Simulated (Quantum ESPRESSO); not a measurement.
# C K ELNES/XANES of LuC2 (Immm) from DFT, part 2 of 5

What does one-electron theory with a core hole give for the C K edge of LuC2 (Immm)?

Quantum ESPRESSO 7.5; X-ray absorption near-edge structure, plane-wave PAW LDA, one-electron final states by a Lanczos continued fraction.

So far. Step 2 (Ground state of the crystal): The mesh shows no gap, so the system is treated as a metal and the core electron is put at the Fermi level (neutral cell). Step 3 (Spectrum without a core hole, C atom 2): Main maxima below 24 eV (height): 1.1 eV (1.43), 2.7 eV (1.08), 8.6 eV (1.63), 12.4 eV (1.07), 16.6 eV (1.16) and 22.0 eV (1.14). A K edge sees empty p states on the absorber.

### 6. The atom with a core hole

Level of this step: all-electron atom with a core hole and its PAW potential, LDA, scalar-relativistic (Quantum ESPRESSO).

The final state has one core electron fewer, so a PAW data set is made for an atom with that hole.

C.lda-n-kjpaw-1sch.ld1.in

```
&input
   title='C', zed=6., rel=1, iswitch=3, dft='PZ',
   config='1s1 2s2 2p3'
/
&inputp
   file_pseudopw='C.lda-n-kjpaw-1sch.UPF', author='',
   lpaw=.true.,
   pseudotype=3,
   lloc=-1,
   rcloc=0.9,
   which_augfun='PSQ',
   rmatch_augfun_nc=.true.,
   nlcc=.true.,
   new_core_ps=.true.,
   rcore=0.7,
   tm=.true.,
   zval=5,
   lgipaw_reconstruction=.true., use_paw_as_gipaw=.true.
/
4
2S  1  0  2.00  0.00  1.00  1.20  0.0
2S  1  0  0.00  3.00  1.00  1.20  0.0
2P  2  1  3.00  0.00  0.90  1.40  0.0
2P  2  1  0.00  0.05  0.90  1.40  0.0
```

Run with:

```bash
$ ld1.x < C.lda-n-kjpaw-1sch.ld1.in > C.lda-n-kjpaw-1sch.ld1.out
```

The log of the run:

```text
     [... banner and references ...]
PAW data will be used for GIPAW calculation
     --------------------------- All-electron run ----------------------------

     C
     scalar relativistic calculation

     atomic number is  6.00
     dft =PZ   lsd =0 sic =0 latt =0  beta=0.20 tr2=1.0E-14
     Exchange-correlation= PZ
                           (   1   1   0   0   0   0   0)
     mesh =1073 r(mesh) = 100.30751 a.u. xmin = -7.00 dx = 0.01250
     1 Ry =  13.60569312 eV, c = 137.03599908

     n l     nl                  e(Ry)          e(Ha)          e(eV)
     1 0     1S 1( 1.00)       -23.2328       -11.6164      -316.0979
     2 0     2S 1( 2.00)        -1.1818        -0.5909       -16.0797
     2 1     2P 1( 3.00)        -0.5717        -0.2859        -7.7784

     final scf error:  6.3E-15 reached in  32 iterations

     Etot =     -53.774043 Ry,     -26.887022 Ha,    -731.633133 eV

     Ekin =      53.372641 Ry,      26.686321 Ha,     726.171780 eV
     Encl =    -128.611913 Ry,     -64.305957 Ha,   -1749.854222 eV
     Eh   =      28.740609 Ry,      14.370304 Ha,     391.035902 eV
     Exc  =      -7.275380 Ry,      -3.637690 Ha,     -98.986593 eV

     normalization and overlap integrals

     s(1S/1S) =  1.000000  <r> =   0.2594  <r2> =    0.0906  r(max) =   0.1688
     s(1S/2S) = -0.000134
     s(2S/2S) =  1.000000  <r> =   1.4319  <r2> =    2.4901  r(max) =   1.1005
     s(2P/2P) =  1.000000  <r> =   1.4619  <r2> =    2.8072  r(max) =   0.9712

     ------------------------ End of All-electron run ------------------------

     --------------------- Generating PAW atomic setup --------------------

      Generating local potential from pseudized AE potential:
      Matching radius rcloc =   0.9000

[...]
(   1   1   0   0   0   0   0)
     mesh =1073 r(mesh) = 100.30751 a.u. xmin = -7.00 dx = 0.01250
     1 Ry =  13.60569312 eV, c = 137.03599908

     n l     nl                  e(Ry)          e(Ha)          e(eV)
[...]
final scf error:  6.3E-15 reached in  32 iterations

     Etot =     -53.774043 Ry,     -26.887022 Ha,    -731.633133 eV

     Ekin =      53.372641 Ry,      26.686321 Ha,     726.171780 eV
     Encl =    -128.611913 Ry,     -64.305957 Ha,   -1749.854222 eV
     Eh   =      28.740609 Ry,      14.370304 Ha,     391.035902 eV
     Exc  =      -7.275380 Ry,      -3.637690 Ha,     -98.986593 eV

     normalization and overlap integrals

     s(1S/1S) =  1.000000  <r> =   0.2594  <r2> =    0.0906  r(max) =   0.1688
     s(1S/2S) = -0.000134
     s(2S/2S) =  1.000000  <r> =   1.4319  <r2> =    2.4901  r(max) =   1.1005
     s(2P/2P) =  1.000000  <r> =   1.4619  <r2> =    2.8072  r(max) =   0.9712

     ------------------------ End of All-electron run ------------------------

     ---------------------- Testing the pseudopotential ----------------------

     C
     scalar relativistic calculation

     atomic number is  6.00   valence charge is  5.00
     dft = SLA  PZ   NOGX NOGC   lsd =0 sic =0 latt =0  beta=0.20 tr2=1.0E-14
     mesh =1073 r(mesh) = 100.30751 xmin = -7.00 dx = 0.01250

     n l     nl             e AE (Ry)        e PS (Ry)    De AE-PS (Ry)
     1 0     2S   1( 2.00)       -1.18184       -1.18185        0.00001
     2 1     2P   1( 3.00)       -0.57170       -0.57171        0.00000

     eps = 2.8E-17  iter =  4

     Etot =     -53.774043 Ry,     -26.887022 Ha,    -731.633133 eV
     Etotps =   -21.421566 Ry,     -10.710783 Ha,    -291.455247 eV

     Ekin =      19.252164 Ry,       9.626082 Ha,     261.939038 eV
     Encl =     -49.305716 Ry,     -24.652858 Ha,    -670.838446 eV
     Ehrt =      15.907365 Ry,       7.953682 Ha,     216.430725 eV
     Ecxc =      -7.275378 Ry,      -3.637689 Ha,     -98.986565 eV
     (Ecc =      -0.299787 Ry,      -0.149894 Ha,      -4.078811 eV)

     ---------------------- End of pseudopotential test ----------------------
```

The job ended after 0.68 s (1 MPI rank of Arm Neoverse V1, shared host; peak memory 0.12 GiB).

Removing the core electron and adding it to the valence shell costs the free atom 287.2 eV.

### 7. Supercell with XCH, C atom 2

The holes are 5.9 Å apart. The excited electron is kept in the cell, where it fills the lowest empty states and screens the hole.

scf.in

```
&control
   calculation='scf', prefix='x', pseudo_dir='../pp', outdir='tmp', tprnfor=.true.
/
&system
   ibrav=0, nat=12, ntyp=3, nbnd=48
   ecutwfc=43, ecutrho=400
   occupations='smearing', smearing='mv', degauss=0.015
/
&electrons
   conv_thr=1.2e-07, electron_maxstep=120
   mixing_beta=0.5
/
ATOMIC_SPECIES
Lu 1.0 Lu.lda-spdn-kjpaw.UPF
C0 1.0 C.lda-n-kjpaw-1sch.UPF
C 1.0 C.lda-n-kjpaw.UPF
CELL_PARAMETERS angstrom
  3.55609233 -4.67350772 0.00000000
  3.55609233 4.67350772 0.00000000
  3.55609233 0.00000000 4.86301200
ATOMIC_POSITIONS crystal
Lu   0.00000000 0.00000000 0.00000000
Lu   0.50000000 0.50000000 0.00000000
Lu   0.75000000 0.25000000 0.50000000
Lu   0.25000000 0.75000000 0.50000000
C0   0.07010750 0.42989250 0.00000000
C    0.57010750 0.92989250 0.00000000
C    0.82010750 0.67989250 0.50000000
C    0.32010750 0.17989250 0.50000000
C    0.67989250 0.82010750 0.50000000
C    0.17989250 0.32010750 0.50000000
C    0.42989250 0.07010750 0.00000000
C    0.92989250 0.57010750 0.00000000
K_POINTS automatic
5 5 5 0 0 0
```

Run with:

```bash
$ OMP_NUM_THREADS=1 mpirun --oversubscribe --bind-to none -np 4 pw.x -nk 4 -in scf.in > scf.out
```

The log of the run:

```text
     [... banner and references ...]
[banner, memory and clock lines left out]
using ibrav=0 with symmetry is DISCOURAGED, use correct ibrav instead

     G-vector sticks info

     bravais-lattice index     =            0
     lattice parameter (alat)  =      11.0976  a.u.
     unit-cell volume          =    1090.8070 (a.u.)^3
     number of atoms/cell      =           12
     number of atomic types    =            3
     number of electrons       =        77.00
     number of Kohn-Sham states=           48
     kinetic-energy cutoff     =      43.0000  Ry
     charge density cutoff     =     400.0000  Ry
     scf convergence threshold =      1.2E-07
     mixing beta               =       0.5000
     number of iterations used =            8  plain     mixing
     Exchange-correlation= SLA  PZ   NOGX NOGC
                           (   1   1   0   0   0   0   0)

     celldm(1)=  11.097611  celldm(2)=   0.000000  celldm(3)=   0.000000
     celldm(4)=   0.000000  celldm(5)=   0.000000  celldm(6)=   0.000000

     crystal axes: (cart. coord. in units of alat)
               a(1) = (   0.605539  -0.795815   0.000000 )
               a(2) = (   0.605539   0.795815   0.000000 )
               a(3) = (   0.605539   0.000000   0.828085 )

     reciprocal axes: (cart. coord. in units 2 pi/alat)
               b(1) = (  0.825710 -0.628286 -0.603803 )
               b(2) = (  0.825710  0.628286 -0.603803 )
               b(3) = ( -0.000000  0.000000  1.207606 )

     PseudoPot. #1 for Lu:     Pseudo is Projector augmented-wave + core cor, Zval = 11.0

     ../pp/C.lda-n-kjpaw-1sch.UPF
     Pseudo is Projector augmented-wave + core cor, Zval =  5.0
[...]
negative rho (up, down):  8.135E-04 0.000E+00

     End of self-consistent calculation

          k = 0.0000 0.0000 0.0000 (  5183 PWs)   bands (ev):

   -45.2903 -45.2822 -45.2322 -45.2252 -16.2034 -16.1796 -16.1388 -16.1357
   -16.0885 -16.0474 -16.0189 -15.9942 -15.9735 -15.9469 -15.9467 -15.9010
    -6.2232  -4.5864  -4.0955  -3.8025   2.8565   3.9365   3.9905   4.1057
     4.2847   4.6333   5.1400   5.1428   5.2940   5.4061   5.4344   5.9942
     6.4278   6.4777   7.3224   7.4538   8.2324   9.6531  10.0524  10.1963
    11.3351  11.3923  11.4591  11.8052  13.0566  13.2197  13.7279  14.2719

     [... bands of 26 further k-points ...]

     the Fermi energy is    10.6417 ev

!    total energy              =   -2746.40173273 Ry
     total all-electron energy =   -117021.798192 Ry
     estimated scf accuracy    <       0.00000004 Ry
     smearing contrib. (-TS)   =       0.00022530 Ry
     internal energy E=F+TS    =   -2746.40195804 Ry

     The total energy is F=E-TS. E is the sum of the following terms:
     one-electron contribution =     -59.06838993 Ry
     hartree contribution      =      68.00727948 Ry
     xc contribution           =    -260.48752750 Ry
     ewald contribution        =    -344.57577070 Ry
     one-center paw contrib.   =   -2150.27754938 Ry

     convergence has been achieved in  11 iterations

     negative rho (up, down):  8.135E-04 0.000E+00

     Forces acting on atoms (cartesian axes, Ry/au):

     atom    1 type  1   force =     0.00354648    0.01164310   -0.00000000
     atom    2 type  1   force =    -0.00354648    0.01164310   -0.00000000
     atom    3 type  1   force =     0.00000000   -0.00296643   -0.01454032
[...]
atom   11 type  3   force =     0.00000000   -0.01445519   -0.00000000
     atom   12 type  3   force =    -0.00000000    0.00203229   -0.00000000

     Total force =     0.051643     Total SCF correction =     0.000265

     XML data file, charge density, pseudopotentials, collected wavefunctions
```

Elapsed: 55 s, on 4 MPI ranks; peak memory 0.28 GiB; 3.7 min of CPU time.

Energy with the hole: -1592162.675 eV, cores included.

[end of part 2 of 5]

[Banner, clock and machine lines of the logs are left out without a mark of their own.]

[Logs are printed without paths, hosts, clocks, repeated set-up lines and the standing remarks that a program may print on its own settings, such as how far it seeks lower states.]

[Hosts, paths, dates, database ids (printed as entryN), source tags and the programs' standing remarks are cut or masked in the printed files.]

[Lists of maxima count a maximum above −3 eV only where it reaches 4 % of the highest in the window and stands out from its surroundings by 2 % of it (1.5 % where it reaches 55 %); shoulders and weaker maxima are passed over, and of the rest the first, up to two pre-edge ones and the few strongest are named.]
